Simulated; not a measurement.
# Li on graphene in every 18 sites: bands and core levels, part 5 of 5

Aim: core-level components, unfolded bands and work function of Li on graphene in every 18 sites.

DFT, PBE, plane-wave PAW, default files, scalar-relativistic (the session's first sound run).

So far, work function, upper face (eV): step 2 (the plain sheet, PBE) 4.25; step 3 (relaxation, PBE) 1.19; step 4 (bands, DOS and potential, PBE) 1.19; step 6 (with r²SCAN, r2SCAN) 0.842.

**7. Constant-energy maps**

This step: DFT, PBE, plane-wave PAW, default files, scalar-relativistic.

Analysers record intensity over the zone at fixed energy, so the same weights are taken on a square grid of wave vectors.

The input, input.yaml:

```yaml
crystal:
  lattice:
    - [7.401, 0.0, 0.0]
    - [-3.7005, 6.4094540134, 0.0]
    - [0.0, 0.0, 16.2721564625]
  atoms:
    - { symbol: Li, position: [0.332714692, 0.9995723596, 0.5349492409], spin: 0.3 }
    - { symbol: C, position: [0.7771592908, 0.5551650262, 0.4342367824] }
    - { symbol: C, position: [0.8882971617, 0.110734992, 0.4342364996], spin: 0.3 }
    - { symbol: C, position: [0.4443869659, 0.2229123713, 0.4332979518], spin: 0.3 }
    - { symbol: C, position: [0.4443852298, 0.8879379651, 0.4332974113] }
    - { symbol: C, position: [0.5554487565, 0.4450355558, 0.4342420901], spin: 0.3 }
    - { symbol: C, position: [0.4438666354, 0.5551649534, 0.4342381871] }
    - { symbol: C, position: [0.7771610411, 0.8884587445, 0.4342368898] }
    - { symbol: C, position: [0.2210701727, 0.7762795608, 0.4332945152], spin: 0.3 }
    - { symbol: C, position: [0.5560443306, 0.1112546379, 0.4333010281], spin: 0.3 }
    - { symbol: C, position: [0.8882989339, 0.4440305278, 0.4342388948] }
    - { symbol: C, position: [0.1094135508, 0.8879390815, 0.4332991471], spin: 0.3 }
    - { symbol: C, position: [0.7781676522, 0.2223164993, 0.4342453942] }
    - { symbol: C, position: [0.1100094093, 0.5541561131, 0.4342426898] }
    - { symbol: C, position: [0.8872907061, 0.7768772522, 0.4342447188], spin: 0.3 }
    - { symbol: C, position: [0.5554500479, 0.776878661, 0.4342440706] }
    - { symbol: C, position: [0.2210730261, 0.1112560727, 0.4333015565], spin: 0.3 }
    - { symbol: C, position: [0.1100083656, 0.2223167395, 0.4342449117], spin: 0.3 }
    - { symbol: C, position: [0.2215938027, 0.4440287954, 0.4342396103], spin: 0.3 }
magnetization:
  spin_polarized: true
kpoints:
  mp_grid: { grid: [6, 6, 1] }
scf:
  occupations: { method: fermi_dirac, width: 0.03 }
  n_extra_bands: 15
hamiltonian:
  xc: pbe
  pseudopotentials: { kind: paw }
output:
  forces: true
  write_potential: true
  volumetric_format: []
  eigenstates:
    kpoints:
      - [-0.1473223, 0.2140255, 0.0]
      - [0.1210931, 0.0798178, 0.0]
      - [0.3895085, -0.0543896, 0.0]
      - [-0.3420764, -0.1885973, 0.0]
      - [-0.073661, -0.322805, 0.0]
      - [0.1947541, -0.4570127, 0.0]
      # [... 137 more points ...]
      - [-0.2684154, 0.1342077, 0.0]
      - [0.0, 0.0, 0.0]
    e_range: [-3.0, 1.5]
    unfold: { supercell_matrix: [[3, 0, 0], [0, 3, 0], [0, 0, 1]] }
efield:
  axis: 3
  dipole_correction: true
```

Command:

```bash
> dft run input.yaml --threads 8 --pin off --max-ram 12288MiB --backend cpu --events-out ev --progress --plain --runs-dir out
```

Numbers of over 12 decimals in the logs are rounded to 6 here.

Output:

```text
[...]
Crystal: 19 atoms, lattice volume = 771.892 Å³
Basis set: ecut = 420 eV, 15163 PW (Γ), exchange–correlation on 100×100×240 points (8 copies of the dense FFT grid, shifted against one another)
Bands: 53, of which v1, the nominal top of the filled ones, is band 38 counted from 1 (37 counted from 0)
Symmetry: 1 space group operations
k-points: 20 of 36 (time reversal used)
[...]
Starting moments: Σ|m| = 3.3 μB on 11 of 19 sites
[...]
SCF iter   1: F=—  HF=-4732.666121 eV  |F-HF|=—  |Δ(HF+E_count)|=         —  Δρ=3.36e-2 (↑2.75e-2 ↓3.36e-2)  dr2=2.83e1  dr2_m=5.04e-1  M=0.112 μB ∫|m|=0.410 μB  β_m=0.30  ethr=3.10e-3  p=-0.000 e·Å  D=-3.40e-8 V/Å  ΔV_dip=0.00 eV  dr2_dipole=1.45e-1  V_vac-E_F(+/−)=7.28/7.28 eV  ⟨swp⟩=20.1  Hψ=13748  notcnv=0  defer=97
[...]
SCF iter  18: F=-4721.004036 eV  HF=-4721.004036 eV  |F-HF|=1.02e-9  |Δ(HF+E_count)|=   1.56e-9  Δρ=7.53e-8 (↑7.53e-8 ↓6.10e-8)  dr2=9.09e-10  dr2_m=4.65e-12  M=0.037 μB ∫|m|=0.037 μB  ethr=1.00e-12  p=0.563 e·Å  D=1.32e-1 V/Å  ΔV_dip=-2.15 eV  dr2_dipole=2.83e-10  V_vac-E_F(+/−)=1.19/3.33 eV  ⟨swp⟩=7.2  Hψ=11982  notcnv=0
SCF 1 converged in 18 iterations: F = -4721.004036 eV  dr2 = 9.09e-10
[...]
SCF converged after 18 iterations
[...]
Magnetization: 0.0371 μB (37.5186 up, 37.4814 down)
Absolute magnetization: 0.0372 μB (∫|ρ↑−ρ↓|, with the PAW one-centre terms)
[...]
Per-site moments (μB) at R_I (Å): [(0.00181998, 0.902270), (5.0982715572717956e-5, 0.586185), (5.06256506693511e-5, 0.586186), (2.5754902743237444e-5, 0.587306), (2.57370958172607e-5, 0.587308), (6.537297662123305e-5, 0.586185), (5.0959246498122164e-5, 0.586187), (5.095839822853795e-5, 0.586186), (2.5571394850270183e-5, 0.587307), (2.5217195578663493e-5, 0.587306), (5.0554316446973955e-5, 0.586185), (2.5585963605536824e-5, 0.587305), (6.572920509257323e-5, 0.586186), (6.570193185701405e-5, 0.586185), (6.526444376270306e-5, 0.586186), (6.530424492151944e-5, 0.586186), (2.535857550303302e-5, 0.587311), (6.568114485329763e-5, 0.586186), (5.048865796826625e-5, 0.586188)]
Free energy (F): -4721.004036 eV
[...]
Internal energy: -4720.995046 eV  (E = F + TS)
E sigma→0 (E₀):  -4720.999541 eV
Entropy (-TS):   -0.008990 eV (-0.473 meV/atom)
Fermi energy:    0.064509 eV
Dipole field:    D = 0.131999 V/Å  (p = 0.563074 e·Å, saw-weighted, corrected)
Work function:   Φ+ = 1.1867 eV   Φ− = 3.3349 eV
[...]
--- Forces (eV/Å), atoms counted from 1 ---
  atom   1  Li     0.00005561     0.00020599    -0.00153165
  atom   2  C     -0.00003118     0.00055602    -0.00017629
  atom   3  C      0.00029255     0.00025041    -0.00003802
  atom   4  C      0.00005464     0.00030249     0.00041218
  atom   5  C      0.00067076     0.00005509     0.00000561
  atom   6  C     -0.00010447     0.00028462     0.00083976
  atom   7  C      0.00061468     0.00070980    -0.00040851
  atom   8  C     -0.00029767    -0.00001476    -0.00017646
  atom   9  C      0.00005425    -0.00001875     0.00036289
  atom  10  C      0.00024594     0.00003091    -0.00050781
  atom  11  C      0.00037284    -0.00123599    -0.00059806
  atom  12  C     -0.00010533    -0.00017856    -0.00024121
  atom  13  C      0.00013523     0.00039451     0.00059221
  atom  14  C     -0.00006723     0.00024340     0.00075224
  atom  15  C     -0.00044211    -0.00012651     0.00041228
  atom  16  C      0.00000101    -0.00070625     0.00049215
  atom  17  C     -0.00089922    -0.00022734    -0.00054920
  atom  18  C      0.00044323     0.00007076     0.00077743
  atom  19  C     -0.00099353    -0.00059580    -0.00066243
  max |Σ_I F_I| component: 2.43e-4 eV/Å
--- Band table (eV; the first three rows and the last of 40) ---
  k-point 0 ↑: bands = [... 34 lower, -3.9652, -1.1772, -1.1772, -1.0419, -1.0418, 0.0565, 1.5607, 2.6529, ... 11 higher]
  k-point 1 ↑: bands = [... 34 lower, -4.1226, -2.0172, -2.0081, -0.2396, -0.2242, 0.1334, 1.6430, 2.3267, ... 11 higher]
  k-point 2 ↑: bands = [... 34 lower, -3.8605, -2.8978, -2.8960, 0.3219, 0.5873, 0.6166, 1.1278, 1.7231, ... 11 higher]
  k-point 19 ↓: bands = [... 34 lower, -3.6519, -3.6376, -3.3601, 0.5494, 0.7007, 1.3849, 1.3880, 1.3931, ... 11 higher]
```

Elapsed: 10 min, on 8 threads of Arm Neoverse N1, shared host; peak memory 7.1 GiB; 81 min of CPU time.

This step gave:

- free energy: -4721.0040 eV
- energy at zero smearing: -4720.9995 eV
- smearing term TS: 0.008990 eV
- Fermi energy: 0.06451 eV
- work function, upper face: 1.186 eV
- work function, lower face: 3.335 eV

A(k, E = +0.00 eV), total over kx and ky. Zero: Fermi level; centre [0, 0, 0]; axes [1, 0, 0], [0, 1, 0].

Ten even steps from '_' (0.01 eV⁻¹) to '@' (4.17 eV⁻¹):
```
______....______________....______
__________@@__________@@__________
__________**__________**__________
________..______________..________
__________________________________
__________________________________
__________________________________
..##__________..--..__________##..
______________::**::______________
..##__________..--..__________##..
__________________________________
__________________________________
__________________________________
________..______________..________
__________**__________**__________
__________@@__________@@__________
______....______________....______
```
Columns: kx (Å⁻¹) from -1.82 to 1.82; rows upwards: ky (Å⁻¹) from -1.82 to 1.82.

A(k, E = -0.50 eV), total over kx and ky. Zero: Fermi level; centre [0, 0, 0]; axes [1, 0, 0], [0, 1, 0].

Ten even steps from '0' (0.00 eV⁻¹) to '9' (4.25 eV⁻¹):
```
00000000000000000
00009000000090000
00008100000180000
00000000000000000
00000000000000000
00000000000000000
00000000000000000
01000000000000010
87000000000000078
01000000000000010
00000000000000000
00000000000000000
00000000000000000
00000000000000000
00008100000180000
00009000000090000
00000000000000000
```
Columns: kx (Å⁻¹) from -1.82 to 1.82; rows upwards: ky (Å⁻¹) from -1.82 to 1.82.

Levels are drawn here with a half width of 0.15 eV, so heights of A(k,E) don't compare between steps with other widths.

In the map at +0.00 eV the intensity peaks 1.74 Å⁻¹ from the map's centre (the map runs past the first zone), and 5 % of the points pass 30 % of that peak; the grid step of 0.23 Å⁻¹ is coarse against sharp contours.

**8. Summary of results**

| Property | Result |
| --- | --- |
| work function | 1.19 eV (other face 3.33 eV) |
| change from the clean face | -3.06 eV |

The Fermi level of Li on graphene in every 18 sites lies 1.19 eV (other face 3.33 eV) below the vacuum, a change of -3.06 eV from the clean face. A full set of core levels wasn't obtained: the run with holes failed. At 21.2 eV the valence spectrum has its highest listed peaks within 10.8 eV at 5.7 eV (C 2p), 6.4 eV (C 2p), 7.2 eV (C 2p), 7.5 eV (C 2p) and 8.2 eV (C 2p). At 1486.7 eV the valence spectrum has its highest listed peaks within 21.9 eV at 15.3 eV (C 2s), 16.1 eV (C 2s), 19.1 eV (C 2s), 19.6 eV (C 2s) and 20.2 eV (C 2s). The shell named is the one with most of the intensity, cross sections included, not always the one with most states there. With r²SCAN, the work function moves from 1.19 to 0.84 eV. The program warns of density or levels in the vacuum in some of these runs, so vacuum levels and energy differences can be a little off.

[Logs are printed without paths, hosts, clocks, repeated set-up lines and the standing remarks that a program may print on its own settings, such as how far it seeks lower states.]

[Hosts, paths, dates, database ids (printed as entryN), source tags and the programs' standing remarks are cut or masked in the printed files.]

[Maps of the electrostatic potential energy from the program leave out the sawtooth potential of an applied field or a dipole correction, so their vacuum need not be flat; work functions include it.]
